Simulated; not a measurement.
## SnC (honeycomb multilayer): the gap up the ladder of methods

Wanted: a ladder of band gaps for SnC (honeycomb multilayer), cheapest first.

Calculated with an electronic-structure code; density functionals, hybrids and G0W0, plane waves, PAW.

**1. The structure**

The cell holds 4 atoms: 2 Sn and 2 C. Its edges and angles: a = 3.686 Å, b = 3.686 Å, c = 28.100 Å, α = 90.0°, β = 90.0°, γ = 120.0°. Regions: layer 1 (SnC-hc), 2 atoms (1 Sn and 1 C); layer 2 (SnC-hc), 2 atoms (1 Sn and 1 C). Vacuum lies along c.

The structure was relaxed with PBEsol-D3(BJ). The runs that relaxed it are not among those shown. The Coulomb interaction is cut off across the vacuum.

**2. PBEsol on the 6×6×1 mesh**

The cheap functional maps the bands first; the places of the edges decide which points the dearer methods must see.

This step: DFT, PBEsol, plane waves, PAW; PAW set soft_1.

Contents of input.yaml:

```yaml
crystal:
  lattice:
    - [3.6860848955, 0.0, 0.0]
    - [-1.8430424477, 3.19224316, 0.0]
    - [0.0, 0.0, 28.1]
  atoms:
    - { symbol: Sn, position: [0.3333333333, 0.6666666667, 0.4568377378] }
    - { symbol: C, position: [0.6666666667, 0.3333333333, 0.4578987507] }
    - { symbol: Sn, position: [0.6666666667, 0.3333333333, 0.5431622622] }
    - { symbol: C, position: [0.3333333333, 0.6666666667, 0.5421012493] }
  periodic: [true, true, false]
kpoints:
  mp_grid: { grid: [6, 6, 1] }
  band_path:
    path:
      - [0, 0, 0]
      - [0.5, 0, 0]
      - [0.3333333333333, 0.3333333333333, 0]
      - [0, 0, 0]
    npoints: 10
hamiltonian:
  xc: pbesol
  pseudopotentials: { kind: paw, paw: { folder: soft_1 }, xc_functional: pbe }
scf:
  occupations: { method: fermi_dirac, width: 0.02 }
  n_extra_bands: 5
output:
  eigenvalues: true
  write_density: true
  write_potential: true
  elf: true
  volumetric_format: npy
```

The run is started by

```sh
> dft run input.yaml --threads 4 --pin off --max-ram 17510MiB --backend cpu --events-out ev --progress --plain --runs-dir out
```

Numbers of over 12 decimals in the logs are rounded to 6 here.

Output:

```text
scf.n_extra_bands = 5 over 18 filled bands (N_el = 36.0): the run solves 23 bands
Engine: dft, aarch64-unknown-linux-gnu
Pseudopotentials: kind: paw
Pseudopotential: Sn, paw, valence charge 14, recommended cutoff 420 eV (normal), soft_1/Sn.paw
Pseudopotential: C, paw, valence charge 4, recommended cutoff 420 eV (normal), soft_1/C.paw
Functional definition: PBEsol
  exchange = pbesol_x
  correlation = pbesol_c
Crystal: 4 atoms, lattice volume = 330.649 Å³
Basis set: ecut = 420 eV, 6477 PW (Γ)
Bands: 23, of which v1, the nominal top of the filled ones, is band 18 counted from 1 (17 counted from 0)
Symmetry: 12 space group operations
Space group: P-3m1 (ITA 164), of the structure as read, at distance tolerance 6.9e-5 Å
k-points: 7 of 36
Non-local potential: Sn, projectors of the file, l = 0: 2, l = 1: 2, l = 2: 2, l = 3: 1
Non-local potential: C, projectors of the file, l = 0: 2, l = 1: 2, l = 2: 1
PAW form: soft (Blöchl's): semilocal exchange-correlation on the pseudo side does not see the compensation charge
PAW frozen core: Sn, regenerated for the run's functional, and the local potential with it (the file was generated under x = pbe(κ = 0.804, μ = 0.219515), c = pbe(β = 0.066725))
PAW frozen core: C, regenerated for the run's functional, and the local potential with it (the file was generated under x = pbe(κ = 0.804, μ = 0.219515), c = pbe(β = 0.066725))
PAW one-centre angular grid: Sn, 590 points (default); XC on 64 Gauss nodes
PAW one-centre angular grid: C, 110 points (default); XC on 64 Gauss nodes
Initial density: superposition of atomic densities (neutral atoms: chi_scale 0, normalization atom)
Initial wavefunctions: pseudopotential atomic-orbital guess
Functional: x = pbesol(κ = 0.804, μ = 0.123457), c = pbesol(β = 0.046)
SCF iter   1: F=—  HF=-12392.389210 eV  |F-HF|=—  |Δ(HF+E_count)|=         —  Δρ=5.15e-2  dr2=1.58e1  ethr=3.10e-3  ⟨swp⟩=14.3  Hψ=1287  notcnv=0
preconditioner: auto → none  [insulator: Δε(μ)=2.102 eV  Ē_g=17.756 eV  σ=0.020 eV  W_gap=1.00  n_scr=16 (ndim 8)  ℏωp=12.3 eV  f_vac=0.741  D(μ)=0.00/eV (n_scr^D=0)  ε∞_Penn≈1.5]
SCF iter   2: F=—  HF=-12389.834493 eV  |F-HF|=—  |Δ(HF+E_count)|=    2.55e0  Δρ=3.60e-2  dr2=7.36e0  ethr=3.10e-3  ⟨swp⟩=6.4  Hψ=596  notcnv=0  defer=7
SCF iter   3: F=—  HF=-12388.226134 eV  |F-HF|=—  |Δ(HF+E_count)|=    1.61e0  Δρ=8.43e-3  dr2=3.17e-1  ethr=3.10e-3  ⟨swp⟩=4.1  Hψ=488  notcnv=0  defer=5
SCF iter   4: F=—  HF=-12388.156756 eV  |F-HF|=—  |Δ(HF+E_count)|=   6.94e-2  Δρ=4.59e-3  dr2=4.79e-2  ethr=8.82e-4  ⟨swp⟩=5.0  Hψ=429  notcnv=0  defer=5
SCF iter   5: F=—  HF=-12388.153015 eV  |F-HF|=—  |Δ(HF+E_count)|=   3.74e-3  Δρ=7.65e-4  dr2=1.04e-2  ethr=1.33e-4  ⟨swp⟩=4.7  Hψ=355  notcnv=0  defer=5
SCF iter   6: F=—  HF=-12388.150577 eV  |F-HF|=—  |Δ(HF+E_count)|=   2.44e-3  Δρ=1.97e-4  dr2=2.29e-4  ethr=2.89e-5  ⟨swp⟩=4.6  Hψ=348  notcnv=0  defer=5
SCF iter   7: F=—  HF=-12388.150606 eV  |F-HF|=—  |Δ(HF+E_count)|=   2.86e-5  Δρ=7.89e-5  dr2=1.34e-5  ethr=6.37e-7  ⟨swp⟩=3.4  Hψ=362  notcnv=0  defer=5
SCF iter   8: F=—  HF=-12388.150652 eV  |F-HF|=—  |Δ(HF+E_count)|=   4.56e-5  Δρ=3.08e-5  dr2=5.56e-6  ethr=3.73e-8  ⟨swp⟩=3.1  Hψ=352  notcnv=0  defer=5
SCF iter   9: F=—  HF=-12388.150650 eV  |F-HF|=—  |Δ(HF+E_count)|=   1.32e-6  Δρ=9.41e-6  dr2=3.25e-7  ethr=1.54e-8  ⟨swp⟩=3.1  Hψ=300  notcnv=0  defer=5
SCF iter  10: F=-12388.150650 eV  HF=-12388.150650 eV  |F-HF|=2.50e-9  |Δ(HF+E_count)|=   8.05e-8  Δρ=1.10e-6  dr2=3.96e-9  ethr=2.78e-10  ⟨swp⟩=16.4  Hψ=936  notcnv=0
SCF 1 converged in 10 iterations: F = -12388.150650 eV  dr2 = 3.96e-9
[...]
NSCF: frozen V_eff on 31 k-points
WARN: The output density's exchange-correlation potential varies sharply where the density is thin. Do not read a vacuum level from v_tot or v_xc, or from such a field of the output density. On a cell that repeats whose density bears no net charge and no dipole along the vacuum's axis use v_es (v_loc + v_h of the components); under efield.dipole_correction with no amplitude use v_es + v_field, which holds any externa [...]
SCF converged after 10 iterations
Free energy (F): -12388.150650 eV
Harris-Foulkes:  -12388.150650 eV  (|F-HF|=2.50e-9)
Internal energy: -12388.150650 eV  (E = F + TS)
E sigma→0 (E₀):  -12388.150650 eV
Fermi energy:    -3.796430 eV
--- Per-component energies (eV) ---
  E_band       = -658.824732
  E_kinetic    = 506.968477
  E_local      = -57314.991479  (includes V_loc(G=0)·N_el)
  E_nonlocal   = 342.111019
  E_hartree    = 28374.047193
  E_xc         = -340.792144
  E_vxc        = -274.018449  (∫ρ·V_xc dr)
  E_paw        = -8786.956689  (= ΣΔE_a)
  E_vpaw       = -666.986054  (= ΣTr[D̂ρ^β])
  E_aug_tail   = 0.000607  (compensation charges beyond the density's cutoff)
  E_ewald      = 24830.850485
  E_core_change = 0.611880  (= ΣΔE_core)
  E_smearing   = -0.000000  (= −TS)
  E_closure    = 0.000000  (closes the sum)
  Σ components = -12388.150650   (vs F -12388.150650, Δ=0.00e0)
--- Band table (eV; the first three rows and the last of 7) ---
  k-point 0: bands = [... 14 lower, -5.8787, -5.8787, -4.6765, -4.6765, -3.3720, -2.2080, -1.1649 (-1.1650°), -0.3549, ... 1 higher]
  k-point 1: bands = [... 14 lower, -6.6341, -6.4879, -5.1295, -4.7760, -2.0604, -1.5175 (-1.5175°), -1.3713 (-1.3713°), 0.0283, ... 1 higher]
  k-point 2: bands = [... 14 lower, -7.3954, -7.2906, -5.9038, -4.5672, -2.4461, -1.3557, -1.3110, 0.7984, ... 1 higher]
  k-point 6: bands = [... 14 lower, -9.8533, -8.0034, -5.3942, -5.3942, -0.9105, -0.9105, 1.3788, 2.0213, ... 1 higher]
  ° read free of the cell's end (the report's vacuum.weakly_bound_levels)
```

Wall time 3 s (4 threads of Arm Neoverse V1, shared host); peak memory 0.58 GiB; 11 s of CPU time.

Reading the cycles: dr2 is the Hartree energy of the density residual (eV), the measure of convergence; HF is the Harris–Foulkes estimate of the energy, which meets the free energy F at convergence.

Numbers from this step:

| Quantity | Value |
| --- | --- |
| filled bands | 18 |
| gap | 0.8428 eV |
| valence top at | k = (0.200, 0.200, 0.000) |
| conduction bottom at | Γ |
| least direct gap | 1.304 eV |
| cell height | 28.1 Å |
| thickness between outer atoms | 2.426 Å |
| ionisation potential (top face) | 4.215 eV |
| electron affinity (top face) | 3.372 eV |

The gap is indirect, with the least direct gap 0.46 eV higher.

**3. PBEsol+SOC on the 6×6×1 mesh**

The many-body steps leave out spin-orbit coupling, so its effect is taken from a two-component run, with twice the bands.

This step: DFT, PBEsol with spin-orbit coupling, plane waves, PAW; PAW set soft_1.

Contents of input.yaml:

```yaml
crystal:
  lattice:
    - [3.6860848955, 0.0, 0.0]
    - [-1.8430424477, 3.19224316, 0.0]
    - [0.0, 0.0, 28.1]
  atoms:
    - { symbol: Sn, position: [0.3333333333, 0.6666666667, 0.4568377378] }
    - { symbol: C, position: [0.6666666667, 0.3333333333, 0.4578987507] }
    - { symbol: Sn, position: [0.6666666667, 0.3333333333, 0.5431622622] }
    - { symbol: C, position: [0.3333333333, 0.6666666667, 0.5421012493] }
  periodic: [true, true, false]
kpoints:
  mp_grid: { grid: [6, 6, 1] }
  band_path:
    path:
      - [0.0, 0.0, 0.0]
      - [0.5, 0.0, 0.0]
      - [0.3333333333, 0.3333333333, 0.0]
      - [0.2, 0.2, 0.0]
    npoints: 1
hamiltonian:
  xc: pbesol
  pseudopotentials: { kind: paw_fr, paw: { folder: soft_1 }, xc_functional: pbe }
scf:
  occupations: { method: fermi_dirac, width: 0.02 }
  n_extra_bands: 10
magnetization:
  noncollinear: true
  spin_orbit: true
output:
  eigenvalues: true
```

Output:

```text
[...]
non-collinear run that drives no moment, with spin-orbit: no starting moment large enough to seed its density (crystal.atoms[].spin), no starting occupations that ask for one, no magnetisation constraint and no magnetic field, so the semilocal B_xc is pinned to zero
Crystal: 4 atoms, lattice volume = 330.649 Å³
Basis set: ecut = 420 eV, 6477 PW (Γ)
Bands: 46, of which v1, the nominal top of the filled ones, is band 36 counted from 1 (35 counted from 0)
Symmetry: 12 space group operations + 12 with time reversal
[...]
k-points: 7 of 36
Projection manifold: j_resolved (fully-relativistic pseudo-atomic orbitals)
[...]
SCF iter   1: F=—  HF=-12396.548682 eV  |F-HF|=—  |Δ(HF+E_count)|=         —  Δρ=5.15e-2  dr2=1.57e1  dr2_m=0.00e0 (ungated)  ethr=3.10e-3  |M|=0.00e0 ∫|m|=0.00e0 μB  |m|>n=0.0e0 m-floor=0.0e0 τ_xc=0.0e0  β_m=0.30  ⟨swp⟩=14.4  Hψ=1265  notcnv=0
[...]
site 0: m = (+0.0000, +0.0000, +0.0000) μB, |m| = 0.0000 μB  (R = 0.88 Å)
  site 1: m = (+0.0000, +0.0000, +0.0000) μB, |m| = 0.0000 μB  (R = 0.88 Å)
  site 2: m = (+0.0000, +0.0000, +0.0000) μB, |m| = 0.0000 μB  (R = 0.88 Å)
  site 3: m = (+0.0000, +0.0000, +0.0000) μB, |m| = 0.0000 μB  (R = 0.88 Å)
Free energy (F): -12392.335011 eV
[...]
Internal energy: -12392.335011 eV  (E = F + TS)
E sigma→0 (E₀):  -12392.335011 eV
Fermi energy:    -3.797346 eV
[...]
--- Band table (eV; the first three rows and the last of 7) ---
  k-point 0: bands = [... 32 lower, -4.7299, -4.7299, -4.6446, -4.6446, -3.3707, -3.3707, -2.2100, -2.2100, ... 6 higher]
  k-point 1: bands = [... 32 lower, -5.1459, -5.1459, -4.7734, -4.7734, -2.0632, -2.0632, -1.5371 (-1.5371°), -1.5371 (-1.5371°), ... 6 higher]
  k-point 2: bands = [... 32 lower, -5.9170, -5.9170, -4.5684, -4.5684, -2.4498, -2.4498, -1.3815, -1.3815, ... 6 higher]
  k-point 6: bands = [... 32 lower, -5.4057, -5.4057, -5.3901, -5.3901, -0.9233, -0.9233, -0.9122, -0.9122, ... 6 higher]
  ° read free of the cell's end (the report's vacuum.weakly_bound_levels)
[key lines of the parts left out:]
SCF converged after 9 iterations
Magnetization: |M| = 0.0000 μB,  M = (+0.0000, +0.0000, +0.0000) μB
```

Wall time 12 s (4 threads); peak memory 1.2 GiB.

Numbers from this step:

- gap: 0.8473 eV
- valence top at: k = (0.200, 0.200, 0.000)
- conduction bottom at: Γ
- least direct gap: 1.274 eV
- cell height: 28.1 Å
- thickness between outer atoms: 2.426 Å
- ionisation potential (top face): 4.218 eV
- electron affinity (top face): 3.371 eV

The gap is that of PBEsol.

**4. HSE06 on the 6×6×1 mesh**

The screened hybrid is the usual rung above semilocal functionals: a quarter of exact exchange, cut off beyond a few ångström.

This step: DFT, HSE06, plane waves, PAW; PAW set soft_1.

input.yaml: that of step 3 with these lines changed.

```diff
@@ -21,10 +21,7 @@
 hamiltonian:
-  xc: pbesol
-  pseudopotentials: { kind: paw_fr, paw: { folder: soft_1 }, xc_functional: pbe }
+  xc: hse06
+  pseudopotentials: { kind: paw, paw: { folder: soft_1 } }
 scf:
-  occupations: { method: fermi_dirac, width: 0.02 }
-  n_extra_bands: 10
-magnetization:
-  noncollinear: true
-  spin_orbit: true
+  occupations: { method: fixed }
+  n_extra_bands: 5
 output:
```

Output:

```text
[...]
davidson cushion auto → on  (no smearing: the cushion is to keep the highest requested band from converging to the state above it; pin scf.eigensolver.cushion to override)
Crystal: 4 atoms, lattice volume = 330.649 Å³
Basis set: ecut = 420 eV, 6477 PW (Γ)
Bands: 23, of which v1, the nominal top of the filled ones, is band 18 counted from 1 (17 counted from 0)
[... 1 set-up line as in the run before ...]
[...]
k-points: 7 of 36
[...]
k-point 0: bands = [... 14 lower, -6.2834, -6.2834, -4.9717, -4.9717, -2.8378, -1.6361, -0.7581, -0.2705, ... 1 higher]
  k-point 1: bands = [... 14 lower, -7.0306, -6.9361, -5.4611, -5.0791, -1.5264, -1.0275, -0.7811, 0.2116, ... 1 higher]
  k-point 2: bands = [... 14 lower, -7.9205, -7.8358, -6.3044, -4.8589, -1.9193, -0.8105, -0.7150, 1.1292, ... 1 higher]
  k-point 6: bands = [... 14 lower, -10.5591, -8.5782, -5.7613, -5.7613, -0.3053, -0.3053, 1.8901, 2.7991, ... 1 higher]
  the weakly bound empty levels are not read free of the cell's end (exact_exchange)
[key lines of the parts left out:]
Free energy (F): -12553.713893 eV
Fermi energy:    -4.552566 eV
```

Elapsed: 74 s, on 4 threads; peak memory 4.3 GiB.

This step gave:

| Item | Value |
| --- | --- |
| gap | 1.683 eV |
| valence top at | k = (0.200, 0.200, 0.000) |
| conduction bottom at | Γ |
| least direct gap | 2.134 eV |
| ionisation potential (top face) | 4.520 eV |
| electron affinity (top face) | 2.838 eV |

The gap stands +0.84 eV against PBEsol.

**5. G0W0@PBEsol, 6×6×1 mesh, 393 empty bands, screening to 65 eV, PAW set soft_1 files**

Now the one-shot GW correction: screening in the RPA, then the self-energy of the levels asked for. This step takes PAW set soft_1 files.

This step: G0W0 on PBEsol, plane waves, PAW; PAW set soft_1.

Contents of input.yaml:

```yaml
crystal:
  lattice:
    - [3.6860848955, 0.0, 0.0]
    - [-1.8430424477, 3.19224316, 0.0]
    - [0.0, 0.0, 28.1]
  atoms:
    - { symbol: Sn, position: [0.3333333333, 0.6666666667, 0.4568377378] }
    - { symbol: C, position: [0.6666666667, 0.3333333333, 0.4578987507] }
    - { symbol: Sn, position: [0.6666666667, 0.3333333333, 0.5431622622] }
    - { symbol: C, position: [0.3333333333, 0.6666666667, 0.5421012493] }
  periodic: [true, true, false]
kpoints:
  mp_grid: { grid: [6, 6, 1] }
hamiltonian:
  xc: pbesol
  pseudopotentials: { kind: paw, paw: { folder: soft_1 }, xc_functional: pbe }
scf:
  occupations: { method: fixed }
  convergence: { dr2_threshold: 1.0e-10 }
gw:
  n_empty_bands: 393
  ecut_chi: 65.0
  qp_bands: [v2, c2]
  qp_kpoints: band_edges
  screening: { model: contour_deformation }
```

Output:

```text
[...]
Crystal: 4 atoms, lattice volume = 330.649 Å³
Basis set: ecut = 420 eV, 6477 PW (Γ)
Bands: 22, of which v1, the nominal top of the filled ones, is band 18 counted from 1 (17 counted from 0)
[... 1 set-up line as in the run before ...]
[...]
k-points: 7 of 36
[...]
1    20     -1.5174    -9.2730    -3.9168   -13.9056  0.7206    -0.7602    -0.8016  root
[...]
6    17     -5.3941   -16.0757     1.9848   -13.8433  0.6820    -5.6455    -5.6416  root
     6    18     -5.3941   -16.0757     1.9848   -13.8433  0.6820    -5.6455    -5.6416  root
     6    19     -0.9104    -8.2385    -3.8997   -12.7221  0.6938    -0.3021    -0.3265  root
     6    20     -0.9104    -8.2385    -3.8997   -12.7221  0.6938    -0.3021    -0.3265  root
[key lines of the parts left out:]
SCF converged after 12 iterations
Free energy (F): -12388.150650 eV
Fermi energy:    -4.256573 eV
```

The job ended after 2 min (4 threads; peak memory 2.3 GiB; 7.8 min of CPU time).

This step gave:

* bands summed: 411
* plane waves in the screening matrix: 427
* G0W0 gap on the mesh: 1.708 eV
* k of the valence top: 0.1667, 0.1667, 0
* k of the conduction bottom: 0, 0, 0
* starting gap on the mesh: 0.8847 eV
* least direct G0W0 gap on the computed points: 2.074 eV

The gap on the mesh goes from 0.88 eV to 1.71 eV, a correction of +0.82 eV. Between the two edge states, bare exchange in place of the xc potential would open the gap by 5.72 eV, and correlation takes back 4.90 eV. The start differs from the 0.84 eV found before because this mesh misses an edge.

**6. All levels together**

Times are wall times on 4 threads of Arm Neoverse V1, shared host, good to a factor of about two. G0W0 rows are gaps on the mesh, lowered by the amount that the mesh misses the start's edges, a rough step that assumes the same correction there, and left as they are where G0W0 moved an edge. Each GW time includes its own self-consistent start, and the row with a band path holds that path's cost.

| level | mesh | empty bands, cutoff | gap (eV) | least direct gap (eV) | time |
| --- | --- | --- | --- | --- | --- |
| PBEsol | 6×6×1 | - | 0.84 | 1.30 | 3 s |
| PBEsol+SOC | 6×6×1 | - | 0.85 | 1.27 | 12 s |
| HSE06 | 6×6×1 | - | 1.68 | 2.13 | 74 s |
| G0W0@PBEsol | 6×6×1 | 393, 65 eV | 1.67 | - | 2 min |

**7. Summary of results**

```json
{"PBEsol": "0.84 eV", "PBEsol+SOC": "0.85 eV", "HSE06": "1.68 eV", "G0W0@PBEsol": "1.67 eV (411 bands)", "how G0W0 is read": "gap on the mesh, lowered by the amount that the mesh misses the start's edges, a rough step that assumes the same correction there", "known limits": "not at the basis limit; coarse mesh for a sheet; no spin-orbit coupling"}
```

The lowest rung within 0.25 eV of G0W0@PBEsol is HSE06 (1.68 eV). Of the functionals, HSE06 lies nearest G0W0@PBEsol (+0.02 eV). Spin-orbit coupling changes the PBEsol gap by +0.004 eV; only rows marked SOC hold it. Bands and cutoff are finite, so the gap is not at the basis limit. The miss can reach some tenths of an eV and take either sign; the mesh is an error of its own. Here neighbouring layers have come within bonding distance, so this is no stack of separate sheets. The mesh in the plane is coarse for a sheet; gap and any exciton binding can still move on denser ones.

[Paths, hosts, dates, memory and timing lines, banners, echoed tables and standing remarks are left out of the program output.]

[Logs are printed without paths, hosts, clocks, repeated set-up lines and the standing remarks that a program may print on its own settings, such as how far it seeks lower states.]

[Runs of the session that timed out or met a known fault of the program may be left out.]

[Cells called generated may have been cut or substituted from an entry of the Crystallography Open Database or the Materials Project.]

[Hosts, paths, dates, database ids (printed as entryN), source tags and the programs' standing remarks are cut or masked in the printed files.]
